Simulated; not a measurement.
**Au wire along [100], 7 atoms a period: bands by functional and under strain**

What gap, if any, does the Au wire along [100], 7 atoms a period have, and how does it change with the functional and under strain?

Program: an electronic-structure code. Level of theory: DFT PBE, plane waves, PAW; relaxation of a wire's period, in the first sound run; inputs show where later runs differ. Results are calculated unless marked as measured.

This is a report of a sequence of runs, with most program output left out.

### 1. The starting structure

The cell holds 7 atoms: 7 Au. Cell: a = 10.960 Å, b = 10.960 Å, c = 4.160 Å, α = 90.0°, β = 90.0°, γ = 90.0°. Vacuum lies along a and b. The structure's axis is c.

### 2. Relaxing the period

Band widths follow the bond lengths, so the wire is relaxed first. The atoms and the third cell vector are free; the box across stays fixed as vacuum. A Fermi-Dirac smearing is set since the result may be a metal. The pressure printed is a third of the stress's trace over the whole box, vacuum included; only the stress along the axis is relaxed.

input.yaml

```yaml
crystal:
  lattice:
    - [10.96, 0.0, 0.0]
    - [0.0, 10.96, 0.0]
    - [0.0, 0.0, 4.16]
  atoms:
    - { symbol: Au, position: [0.310218978, 0.689781022, 0.0] }
    - { symbol: Au, position: [0.5, 0.5, 0.0] }
    - { symbol: Au, position: [0.689781022, 0.689781022, 0.0] }
    - { symbol: Au, position: [0.310218978, 0.5, 0.5] }
    - { symbol: Au, position: [0.5, 0.310218978, 0.5] }
    - { symbol: Au, position: [0.5, 0.689781022, 0.5] }
    - { symbol: Au, position: [0.689781022, 0.5, 0.5] }
kpoints:
  mp_grid: { grid: [1, 1, 20] }
scf:
  occupations: { method: fermi_dirac, width: 0.05 }
hamiltonian:
  xc: pbe
relax:
  cell: { fix: [a, b, alpha, beta, gamma] }
  max_steps: 60
```

Command:

```sh
dft run input.yaml --threads 8 --pin off --max-ram 16384MiB --backend cpu --events-out ev --progress --plain --runs-dir out
```

The job ended after 14 s (8 threads of AMD EPYC 9R45, shared host; peak memory 1.8 GiB; 1.7 min of CPU time).

Step by step:

```tsv
step	energy less that of the first step (eV)	largest force component (eV/Å)	pressure (GPa)	volume (Å³)
1	0.0000	1.1565	-2.19	499.71
2	-0.6209	0.7682	0.33	491.25
3	-0.7666	0.3117	0.16	496.21
4	-0.8836	0.1776	0.00	507.55
5	-0.9851	0.1620	0.08	522.84
6	-0.9887	0.2667	-0.25	546.44
7	-1.0233	0.0313	0.03	535.83
8	-1.0238	0.0093	0.03	536.54
9*	-1.0268	0.0091	0.03	536.54
```

Relaxation steps marked * repeat the geometry before them on a plane-wave basis chosen anew for their cell, so energy and pressure can jump there.

Forces are held to the 4 operations that the run works with; a distortion that breaks them can't arise in this run.

```tsv
cell as run	before	after	change
c (Å)	4.160	4.467	+7.4 %
```

The atoms that moved most (Å, along periodic axes as changes of fractional coordinates times the final cell, across vacuum about the mean position):

```tsv
atom	dx	dy	dz	length
Au2	0.000	-0.647	0.000	0.647
Au7	-0.559	0.270	0.000	0.621
Au4	0.559	0.270	0.000	0.621
Au3	-0.568	-0.206	0.000	0.604
Au1	0.568	-0.206	0.000	0.604
Au6	0.000	0.574	0.000	0.574
Au5	0.000	-0.056	0.000	0.056
```

Final coordinates:

```cif
data_structure
_symmetry_space_group_name_H-M 'P 1'
_symmetry_Int_Tables_number 1
_cell_length_a 10.9600
_cell_length_b 10.9600
_cell_length_c 4.4666
_cell_angle_alpha 90.000
_cell_angle_beta 90.000
_cell_angle_gamma 90.000
_cell_volume 536.54
loop_
_atom_site_label
_atom_site_type_symbol
_atom_site_fract_x
_atom_site_fract_y
_atom_site_fract_z
_atom_site_occupancy
Au1 Au 0.36205 0.67103 0.00000 1
Au2 Au 0.50000 0.44099 0.00000 1
Au3 Au 0.63795 0.67103 0.00000 1
Au4 Au 0.36120 0.52465 0.50000 1
Au5 Au 0.50000 0.30508 0.50000 1
Au6 Au 0.50000 0.74214 0.50000 1
Au7 Au 0.63880 0.52465 0.50000 1
```

Numbers from this step:

```
energy at zero smearing    : -92040.1229 eV
cell length along the wire : 4.467 Å
```

The cell's length comes to 4.467 Å with spin left out. 2 contacts a cell pass between under 1.1 and over 1.27 times the sum of covalent radii, so the wire has rearranged from the shape that names it.

### 3. The wire at its relaxed period

This step: DFT PBE, plane waves, PAW; channels and complex bands of a perfect wire.

At the relaxed period the Bloch states of the perfect wire are found at each energy: those that move forward count the open channels, and those that decay describe how a disturbance dies away inside the wire itself. An energy step of 0.035 eV is under the 0.039 eV that the program asks for its thermal average at 300 K.

input.yaml

```yaml
crystal:
  lattice:
    - [10.96, 0.0, 0.0]
    - [0.0, 10.96, 0.0]
    - [0.0, 0.0, 4.4666465026]
  atoms:
    - { symbol: Au, position: [0.362051281, 0.671025884, 0.0] }
    - { symbol: Au, position: [0.5, 0.440987258, 0.0] }
    - { symbol: Au, position: [0.637948719, 0.671025884, 0.0] }
    - { symbol: Au, position: [0.361202267, 0.524651599, 0.5] }
    - { symbol: Au, position: [0.5, 0.305081085, 0.5] }
    - { symbol: Au, position: [0.5, 0.742138734, 0.5] }
    - { symbol: Au, position: [0.638797733, 0.524651599, 0.5] }
kpoints:
  mp_grid: { grid: [1, 1, 18] }
  band_path: { path: ["Γ", Z], npoints: 50 }
scf:
  occupations: { method: fermi_dirac, width: 0.05 }
hamiltonian:
  xc: pbe
output:
  transmission:
    e_range: [-2, 2]
    de: 0.035
    kmesh: [1, 1]
    reduced_basis: true
    leads: [[0, 0]]
  dos: { e_range: [-5, 4] }
  write_potential: true
  write_density: true
  volumetric_format: npy
  elf: true
```

It took 55 s on 8 threads; peak memory 4.1 GiB.

This step gave:

```
energy at zero smearing                                  : -92040.1133 eV
channels at the energy nearest the Fermi level, one spin : 2
conductance of the lead as this run defines it           : 2.550 G₀
band gap                                                 : 0 eV
```

Table of open channels of the lead, one spin by energy, zero at the Fermi level:

energy (eV), open channels of the lead, one spin and a bar from the least value:
```
   -2.000       4.00 ##################
   -1.895       6.00 ##############################
   -1.790       2.00 ######
   -1.685       6.00 ##############################
   -1.615       1.00 
   -1.510       2.00 ######
   -1.405       3.00 ############
   -1.300       4.00 ##################
   -1.195       4.00 ##################
   -1.090       2.00 ######
   -0.985       2.00 ######
   -0.915       4.00 ##################
   -0.810       3.00 ############
   -0.705       3.00 ############
   -0.600       3.00 ############
   -0.495       2.00 ######
   -0.390       2.00 ######
   -0.285       2.00 ######
   -0.215       2.00 ######
   -0.110       2.00 ######
   -0.005       2.00 ######
    0.100       3.00 ############
    0.205       3.00 ############
    0.310       3.00 ############
    0.415       1.00 
    0.485       2.00 ######
    0.590       4.00 ##################
    0.695       4.00 ##################
    0.800       5.00 ########################
    0.905       3.00 ############
    1.010       3.00 ############
    1.115       3.00 ############
    1.185       3.00 ############
    1.290       3.00 ############
    1.395       3.00 ############
    1.500       6.00 ##############################
    1.605       6.00 ##############################
    1.710       6.00 ##############################
    1.815       5.00 ########################
    1.885       5.00 ########################
```

The slowest values at each energy, most degenerate partners merged, listed up to 1.5 1/Å. The Im kz of the slowest decaying states by energy, zero at the Fermi level:

```tsv
energy (eV)	decay 1 (Å⁻¹)	decay 2 (Å⁻¹)	decay 3 (Å⁻¹)	decay 4 (Å⁻¹)
-2.0000	0.0492	0.0556	0.169	0.221
-1.7550	0.104	0.307	0.315	0.409
-1.5100	0.0432	0.0715	0.159	0.198
-1.2650	0.305	0.344	0.414	0.485
-0.9850	0.0262	0.388	0.394	0.523
-0.7400	0.144	0.408	0.437	0.508
-0.4950	0.0355	0.221	0.388	0.438
-0.2500	0.0579	0.271	0.286	0.386
-0.0050	0.00213	0.0468	0.307	0.336
0.2400	0.0158	0.280	0.336	0.424
0.4850	0.0160	0.209	0.358	0.382
0.7650	0.0530	0.325	0.377	0.721
1.0100	0.0417	0.261	0.389	0.733
1.2550	0.0452	0.168	0.398	0.743
1.5000	0.404	0.752	0.787	0.825
1.7450	0.406	0.758	0.807	0.814
```

The electronic bands at the labelled points (eV, zero at the Fermi level):

```tsv
point	band 63	band 64	band 65	band 66	band 67	band 68	band 69	band 70
Γ	-1.64	-1.55	-1.32	-0.90	0.00	0.78	1.42	3.31
halfway	-1.56	-1.53	-1.48	-1.05	0.26	0.51	1.55	2.08
Z	-1.58	-1.53	-1.42	-0.56	0.15	0.19	0.43	1.78
```

Valence density in the cb plane at fractional x = 0.500, with atoms of Au within 0.2 Å of it. It is the smooth field of the valence electrons, not physical close to the nuclei.

Ten steps, logarithmic in the rise over the least value, from '_' (0 e/Å³) to '@' (13 e/Å³), each cell a mean:
```
____________________________
____________________________
____________________________
________..::----::::..______
____....--++####**==::..____
......::++##@@@@%%**==::....
......::++##@@@@%%**==::....
::::..::--++####**==::....::
..........::------::........
............................
::::....................::::
**++==::....::::....::--==**
@@%%**--::........::::==##@@
@@@@##==::::::::::::::++%%@@
%%##++----==++++++----==**##
==--::--==##%%%%%%**--::----
......::++%%@@@@@@##==::....
____..::==**%%%%##++--..____
______..::--++++==--..______
__________..........________
____________________________
____________________________
____________________________
____________________________
```
Columns run along c (4.5 Å), rows up along b (11.0 Å). Atoms in or near the plane, at fractional coordinates: Au at (0.00, 0.44), Au at (0.50, 0.31), Au at (0.50, 0.74).

ELF in the cb plane at fractional x = 0.500, with atoms of Au within 0.2 Å of it. It is the smooth field of the valence electrons, not physical close to the nuclei.

Ten even steps from '0' (0.00) to '9' (0.73), each cell a mean:
```
00000000000000
00000111110000
00012222221100
00123444433210
11234677654211
11235789864221
22235789864222
22223566643222
21112333321112
11111112111111
32211112111122
65422222222346
88632222222478
98642222223579
76533455433357
44334678754334
33335799864333
11234678754221
01123455543210
00112233322100
00001111111000
00000000000000
00000000000000
00000000000000
```
Columns run along c (4.5 Å), rows up along b (11.0 Å). Atoms in or near the plane, at fractional coordinates: Au at (0.00, 0.44), Au at (0.50, 0.31), Au at (0.50, 0.74).

Electrostatic potential energy in the cb plane at fractional x = 0.500, with atoms of Au within 0.2 Å of it. With pseudopotentials it is smooth inside the atoms' cores, unlike the true potential.

Values in eV, 24 rows by 14 columns, each cell a mean:
```
  5   5   5   5   5   5   5   5   5   5   5   5   5   5
  5   5   5   5   5   5   5   5   5   5   5   5   5   5
  5   5   5   5   5   4   4   4   4   4   5   5   5   5
  5   5   5   4   3   0  -4  -5  -2   1   3   5   5   5
  5   5   4   2  -5 -20 -34 -37 -30 -13  -1   3   5   5
  4   4   3  -1 -17 -42 -48 -48 -48 -33  -9   2   4   4
  3   3   3  -1 -16 -41 -48 -48 -48 -32  -9   1   3   3
  2   3   3   2  -4 -18 -32 -35 -27 -11  -1   3   3   2
  3   3   4   4   3   0  -3  -4  -2   1   3   4   3   3
  3   3   4   4   4   4   3   3   3   4   4   4   4   3
 -2   0   2   3   4   3   3   2   3   3   4   3   1  -1
-30 -23  -9   0   2   3   2   2   2   3   2  -3 -15 -27
-48 -46 -31  -7   1   3   3   3   3   2  -1 -15 -39 -48
-48 -48 -36  -9   0   2   1   1   1   2  -1 -19 -43 -48
-42 -35 -18  -3  -2  -8 -17 -20 -14  -5  -2  -8 -25 -39
 -9  -5  -1  -1 -11 -34 -45 -47 -43 -25  -6   0  -3  -7
  3   3   3  -2 -19 -44 -48 -47 -48 -36 -10   1   3   3
  5   5   4   0 -10 -32 -44 -46 -42 -23  -5   2   4   5
  5   5   4   3   0  -6 -15 -17 -12  -3   1   4   5   5
  5   5   5   4   4   2   1   1   2   3   4   5   5   5
  5   5   5   5   5   4   4   4   4   5   5   5   5   5
  5   5   5   5   5   5   5   5   5   5   5   5   5   5
  5   5   5   5   5   5   5   5   5   5   5   5   5   5
  5   5   5   5   5   5   5   5   5   5   5   5   5   5
```
Columns run along c (4.5 Å; values clipped at the 3rd and 97th percentile), rows up along b (11.0 Å). Atoms in or near the plane, at fractional coordinates: Au at (0.00, 0.44), Au at (0.50, 0.31), Au at (0.50, 0.74).

By hand: the program gives 1.6448 × 10^14 S/m² over the cell's cross-section of 120.12 Å² = 1.201 × 10^-18 m², so one cell conducts 1.976 × 10^-4 S. Divided by G0 = 2e²/h = 7.748 × 10^-5 S this is 2.55 G0, a resistance of 5.06 kΩ.

At the computed energy nearest the Fermi level there are 2 channels a spin, and the thermal average gives 2.55 G₀.

### 4. Another level of theory, level LDA, cutoff 420 eV

This step: DFT LDA, plane waves, PAW; bands of a perfect wire at the PBE geometry.

The atoms stay at the PBE geometry and the functional changes. At fixed atoms LDA and the gradient-corrected functionals usually give like bands; this run checks that. Against the first PBE run of this kind, the mesh along the wire has 14 points against 18.

input.yaml, the sections that differ from step 3:

```yaml
kpoints:
  mp_grid: { grid: [1, 1, 14] }
  band_path: { path: ["Γ", Z], npoints: 50 }
hamiltonian:
  xc: lda
# crystal, scf: as in step 3
# output: removed
```

Wall time 5.6 s (8 threads); peak memory 2.5 GiB.

Numbers from this step:

```
energy at zero smearing : -90046.6061 eV
```

Electronic bands along the path, in eV, zero at the Fermi level:

```tsv
point	band 63	band 64	band 65	band 66	band 67	band 68	band 69	band 70
Γ	-1.57	-1.49	-1.28	-0.83	0.01	0.78	1.46	3.31
halfway	-1.48	-1.48	-1.41	-1.02	0.26	0.52	1.55	2.12
Z	-1.50	-1.46	-1.36	-0.54	0.15	0.19	0.44	1.79
```

Bands cross the Fermi level, as under PBE at the relaxed period.

### 5. Levels at the same atoms, level PBEsol, cutoff 420 eV

This step: DFT PBEsol, plane waves, PAW; bands of a perfect wire at the PBE geometry.

input.yaml, as its differences from that of step 4:

```diff
@@ -19,2 +19,2 @@
 hamiltonian:
-  xc: lda
+  xc: pbesol
```

It took 5.7 s on 8 threads; peak memory 2.5 GiB; 43 s of CPU time.

The electronic bands at the labelled points (eV, zero at the Fermi level):

```tsv
point	band 63	band 64	band 65	band 66	band 67	band 68	band 69	band 70
Γ	-1.61	-1.52	-1.29	-0.87	0.01	0.79	1.46	3.28
halfway	-1.52	-1.51	-1.44	-1.04	0.25	0.52	1.56	2.12
Z	-1.54	-1.49	-1.39	-0.56	0.15	0.18	0.43	1.81
```

Bands cross the Fermi level, as under PBE at the relaxed period.

### 6. Another level of theory, level r2SCAN, cutoff 500 eV

This step: DFT r2SCAN, plane waves, PAW; bands of a perfect wire at the PBE geometry.

The atoms stay at the PBE geometry and the functional changes. r2SCAN also reads the kinetic-energy density; it often gives larger moments and wider gaps than PBE, at a higher cost. Against the first PBE run of this kind, the cutoff is 500 eV against 420 and the mesh along the wire has 14 points against 18.

input.yaml, as its differences from that of step 5:

```diff
@@ -19,2 +19,2 @@
 hamiltonian:
-  xc: pbesol
+  xc: r2scan
```

Wall time 11 s (8 threads); peak memory 3.7 GiB; 81 s of CPU time.

Electronic bands along the path, in eV, zero at the Fermi level:

```tsv
point	band 63	band 64	band 65	band 66	band 67	band 68	band 69	band 70
Γ	-1.83	-1.72	-1.45	-1.07	0.01	0.84	1.55	3.53
halfway	-1.75	-1.69	-1.68	-1.16	0.29	0.57	1.64	2.21
Z	-1.78	-1.73	-1.57	-0.62	0.16	0.18	0.44	1.89
```

Bands cross the Fermi level, as under PBE at the relaxed period.

### 7. With spin-orbit coupling

This step: DFT PBE, plane waves, fully relativistic PAW; bands of a perfect wire with spin-orbit coupling.

Spin-orbit coupling mixes the spins and splits bands that cross or touch without it, so it can open or close channels. Fully relativistic datasets take the place of the scalar ones. Against the first PBE run of this kind, the mesh along the wire has 12 points against 18.

input.yaml, as its differences from that of step 6:

```diff
@@ -14,3 +14,3 @@
 kpoints:
-  mp_grid: { grid: [1, 1, 14] }
+  mp_grid: { grid: [1, 1, 12] }
   band_path: { path: ["Γ", Z], npoints: 50 }
@@ -19,2 +19,6 @@
 hamiltonian:
-  xc: r2scan
+  xc: pbe
+  pseudopotentials: { kind: paw_fr }
+magnetization:
+  noncollinear: true
+  spin_orbit: true
```

It took 50 s on 8 threads; peak memory 8.9 GiB.

Numbers from this step:

```yaml
energy_at_zero_smearing: -92302.2307 eV
```

The electronic bands at the labelled points (eV, zero at the Fermi level):

```tsv
point	band 131	band 132	band 133	band 134	band 135	band 136	band 137	band 138
Γ	-0.89	-0.89	-0.04	-0.04	0.72	0.72	1.33	1.33
halfway	-0.97	-0.92	0.19	0.19	0.39	0.50	1.46	1.47
Z	-0.56	-0.56	0.10	0.10	0.15	0.15	0.38	0.38
```

Bands cross the Fermi level, as under PBE at the relaxed period, with no moment.

(Continued in part 2 of 2.)

[Logs are printed without paths, hosts, clocks, repeated set-up lines and the standing remarks that a program may print on its own settings, such as how far it seeks lower states.]

[Hosts, paths, dates, database ids (printed as entryN), source tags and the programs' standing remarks are cut or masked in the printed files.]
